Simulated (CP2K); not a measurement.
# Inner-shell spectrum of acetaldehyde, part 3 of 3

Wanted: line positions and strengths at the O K and C K edges of acetaldehyde.

CP2K 2026.2; core excitations of acetaldehyde by linear-response TDDFT with core-valence separation.

So far. Step 8 (Another functional, C K edge): Against PBEh(45%) in aug-cc-pVTZ, the leading line moves by +3.58 eV, to 284.91 eV; the strength of C2's goes from 0.0721 to 0.0825. For C1 the rule picks another line of the list in the two runs, so no shift is given. The next line of C2 over the strength cut lies 5.97 eV higher, against 4.87. Step 9 (Another basis, O K edge): Against PBEh(45%) in aug-cc-pVTZ, the leading line moves by +0.36 eV, to 526.36 eV.

## (10) Another basis, C K edge

Level of this step: core excitations by linear-response TDDFT with core-valence separation, all-electron GAPW, PBEh(45%) (CP2K).

Changed: basis from aug-cc-pVTZ to aug-pc-1.

run.inp

```
&GLOBAL
  PROJECT mol
  RUN_TYPE ENERGY
  PRINT_LEVEL LOW
  PREFERRED_DIAG_LIBRARY SCALAPACK
&END GLOBAL
&FORCE_EVAL
  &DFT
    BASIS_SET_FILE_NAME EMSL_BASIS_SETS
    POTENTIAL_FILE_NAME POTENTIAL
    AUTO_BASIS RI_XAS MEDIUM
    CHARGE 0
    &MGRID
      CUTOFF 300
      REL_CUTOFF 50
      NGRIDS 5
    &END MGRID
    &QS
      METHOD GAPW
    &END QS
    &POISSON
      PERIODIC NONE
      PSOLVER WAVELET
    &END POISSON
    &SCF
      SCF_GUESS ATOMIC
      EPS_SCF 1.0E-07
      MAX_SCF 60
    &END SCF
    &XC
      &XC_FUNCTIONAL
        &HYB_GGA_XC_PBEH
          _BETA 0.45
        &END HYB_GGA_XC_PBEH
      &END XC_FUNCTIONAL
      &HF
        FRACTION 0.45
        &MEMORY
          MAX_MEMORY 3000
        &END MEMORY
      &END HF
    &END XC
    &XAS_TDP
      &DONOR_STATES
        DEFINE_EXCITED BY_INDEX
        ATOM_LIST 1 2
        STATE_TYPES 1s 1s
        N_SEARCH 3
        LOCALIZE
      &END DONOR_STATES
      TAMM_DANCOFF T
      N_EXCITED 30
      GRID C 150 200
      &KERNEL
        RI_REGION 3
        &XC_FUNCTIONAL
          &HYB_GGA_XC_PBEH
            _BETA 0.45
          &END HYB_GGA_XC_PBEH
        &END XC_FUNCTIONAL
        &EXACT_EXCHANGE
          FRACTION 0.45
        &END EXACT_EXCHANGE
      &END KERNEL
    &END XAS_TDP
    &LOCALIZE
    &END LOCALIZE
  &END DFT
  &SUBSYS
    &CELL
      ABC 11 11 11
      PERIODIC NONE
    &END CELL
    &TOPOLOGY
      &CENTER_COORDINATES
      &END CENTER_COORDINATES
    &END TOPOLOGY
    &COORD
      C    -0.624165   -0.033161   -0.181071
      C     0.820344    0.019586    0.228484
      O     1.623480   -0.883918    0.054982
      H    -0.843383    0.797210   -0.870572
      H    -1.263311    0.121831    0.702362
      H    -0.860974   -0.991532   -0.655322
      H     1.148008    0.969984    0.721136
    &END COORD
    &KIND C
      BASIS_SET aug-pc-1
      POTENTIAL ALL
    &END KIND
    &KIND O
      BASIS_SET aug-pc-1
      POTENTIAL ALL
    &END KIND
    &KIND H
      BASIS_SET aug-pc-1
      POTENTIAL ALL
    &END KIND
  &END SUBSYS
&END FORCE_EVAL
```

Launch:

```console
OMP_NUM_THREADS=2 cp2k.psmp -i run.inp -o run.out
```

Numbers of over 12 decimals in the logs are rounded to 6 here.

What it wrote:

```text
 [... SCF ...]
 Total energy:                                              -153.638846
 [...]
  # Start of calculations for donor state of type 1s for atom   1 of kind C
    The following localized MO(s) have been associated with the donor state(s)
    based on the overlap with the components of a minimal STO basis:
                                             Spin   MO index     overlap(sum)
                                                1          3          0.99537
[...]
Mulliken population analysis retricted to the associated MO(s) yields:
                                                  Spin  MO index     charge
                                                     1         2      0.996
    Calculations done:
    First singlet XAS excitation energy (eV):                281.392326
  !===========================================================================!
  !     End of TDDFPT driven X-rays absorption spectroscopy calculations      !
  !===========================================================================!
 ENERGY| Total FORCE_EVAL ( QS ) energy [hartree]           -153.638846
```

It took 33 s on 2 threads of Arm Neoverse V1, shared host; peak memory 1.1 GiB.

Against PBEh(45%) in aug-cc-pVTZ, the leading lines move by -0.03 eV (C1, to 284.42) and +0.06 eV (C2, to 281.39).

```csv
atom,energy (eV),states,"strength, one atom"
C1 (bonded to C and 3 H),283.65,1,0.0090
,284.42,1,0.0259
,284.54,1,0.0140
,285.06,1,0.0099
"C2 (bonded to C, O and H)",281.39,1,0.0738
,286.25,1,0.0146
,287.09,1,0.0026
,287.73,1,0.0020
```

## (11) Another basis, O K edge

Changed: basis from aug-cc-pVTZ to aug-cc-pVDZ.

run.inp

```
&GLOBAL
  PROJECT mol
  RUN_TYPE ENERGY
  PRINT_LEVEL LOW
  PREFERRED_DIAG_LIBRARY SCALAPACK
&END GLOBAL
&FORCE_EVAL
  &DFT
    BASIS_SET_FILE_NAME EMSL_BASIS_SETS
    POTENTIAL_FILE_NAME POTENTIAL
    AUTO_BASIS RI_XAS MEDIUM
    CHARGE 0
    &MGRID
      CUTOFF 300
      REL_CUTOFF 50
      NGRIDS 5
    &END MGRID
    &QS
      METHOD GAPW
    &END QS
    &POISSON
      PERIODIC NONE
      PSOLVER WAVELET
    &END POISSON
    &SCF
      SCF_GUESS ATOMIC
      EPS_SCF 1.0E-07
      MAX_SCF 60
    &END SCF
    &XC
      &XC_FUNCTIONAL
        &HYB_GGA_XC_PBEH
          _BETA 0.45
        &END HYB_GGA_XC_PBEH
      &END XC_FUNCTIONAL
      &HF
        FRACTION 0.45
        &MEMORY
          MAX_MEMORY 3000
        &END MEMORY
      &END HF
    &END XC
    &XAS_TDP
      &DONOR_STATES
        DEFINE_EXCITED BY_INDEX
        ATOM_LIST 3
        STATE_TYPES 1s
        N_SEARCH 3
        LOCALIZE
      &END DONOR_STATES
      TAMM_DANCOFF T
      N_EXCITED 30
      GRID O 150 200
      &KERNEL
        RI_REGION 3
        &XC_FUNCTIONAL
          &HYB_GGA_XC_PBEH
            _BETA 0.45
          &END HYB_GGA_XC_PBEH
        &END XC_FUNCTIONAL
        &EXACT_EXCHANGE
          FRACTION 0.45
        &END EXACT_EXCHANGE
      &END KERNEL
    &END XAS_TDP
    &LOCALIZE
    &END LOCALIZE
  &END DFT
  &SUBSYS
    &CELL
      ABC 11 11 11
      PERIODIC NONE
    &END CELL
    &TOPOLOGY
      &CENTER_COORDINATES
      &END CENTER_COORDINATES
    &END TOPOLOGY
    &COORD
      C    -0.624165   -0.033161   -0.181071
      C     0.820344    0.019586    0.228484
      O     1.623480   -0.883918    0.054982
      H    -0.843383    0.797210   -0.870572
      H    -1.263311    0.121831    0.702362
      H    -0.860974   -0.991532   -0.655322
      H     1.148008    0.969984    0.721136
    &END COORD
    &KIND C
      BASIS_SET aug-cc-pVDZ
      POTENTIAL ALL
    &END KIND
    &KIND O
      BASIS_SET aug-cc-pVDZ
      POTENTIAL ALL
    &END KIND
    &KIND H
      BASIS_SET aug-cc-pVDZ
      POTENTIAL ALL
    &END KIND
  &END SUBSYS
&END FORCE_EVAL
```

What it wrote:

```text
 [... SCF ...]
 Total energy:                                              -153.681469
 [...]
  # Start of calculations for donor state of type 1s for atom   3 of kind O
    The following localized MO(s) have been associated with the donor state(s)
    based on the overlap with the components of a minimal STO basis:
                                             Spin   MO index     overlap(sum)
                                                1          1          0.99645
    The next best overlap for spin 1 is 0.00000 for MO with index    1
    Mulliken population analysis retricted to the associated MO(s) yields:
                                                  Spin  MO index     charge
                                                     1         1      0.997
    Calculations done:
    First singlet XAS excitation energy (eV):                526.398635
  !===========================================================================!
  !     End of TDDFPT driven X-rays absorption spectroscopy calculations      !
  !===========================================================================!
 ENERGY| Total FORCE_EVAL ( QS ) energy [hartree]           -153.681469
```

Run time: 28 s. Hardware: 2 threads; peak memory 1.1 GiB.

Against PBEh(45%) in aug-cc-pVTZ, the leading line moves by +0.40 eV, to 526.40 eV. The next line of O3 over the strength cut lies 6.71 eV higher, against 6.64.

```csv
atom,energy (eV),states,"strength, one atom"
O3 (bonded to C),526.40,1,0.0465
,533.11,1,0.0043
,534.28,1,0.0020
,534.58,1,0.0019
```

## (12) The O K edge level by level

```csv
level,exact exchange (%),O3 (eV)
PBE,0,508.77
PBEh(45%),45,526.00
PBEh(45%) + GW2X,45,529.23
```

Leading lines.

## (13) The C K edge level by level

```csv
level,exact exchange (%),C1 (eV),C2 (eV)
PBEh(45%),45,284.45*,281.33
PBEh(60%),60,288.34,284.91
PBEh(45%) + GW2X,45,289.72*,286.98
```

Leading lines; a star marks one with a weaker line over the strength cut below it.

## (14) Outcome

| Property | Result |
| --- | --- |
| O 1s ionisation energy, PBEh(45%) + GW2X | O3 536.01 eV |
| C 1s ionisation energy, PBEh(45%) + GW2X | C1 291.37 and C2 294.12 eV |
| O K edge, leading lines, PBEh(45%) + GW2X | O3 529.23 eV |
| C K edge, leading lines, PBEh(45%) + GW2X | C1 289.72 eV and C2 286.98 eV |

In words: At the O K edge the leading line of O3 moves from 508.8 eV (PBE) to 526.0 eV (PBEh(45%)); with GW2X it lies at 529.2 eV (PBEh(45%)). At PBEh(45%) + GW2X the leading lines run from C2 (bonded to C, O and H) to C1 (bonded to C and 3 H) over 2.74 eV. Lines are vertical, at one geometry, with no vibrational structure. GW2X ionisation energies and lines can be off by 1 to 2 eV either way, and a good line position may hide errors that cancel. These values hold no scalar relativity, about 0.4 eV for O 1s. Rydberg lines, and the discretised continuum above threshold, depend on the basis and the box.

[Banner, clock and machine lines of the logs are left out without a mark of their own.]

[Logs are printed without paths, hosts, clocks, repeated set-up lines and the standing remarks that a program may print on its own settings, such as how far it seeks lower states.]

[Hosts, paths, dates, database ids (printed as entryN), source tags and the programs' standing remarks are cut or masked in the printed files.]
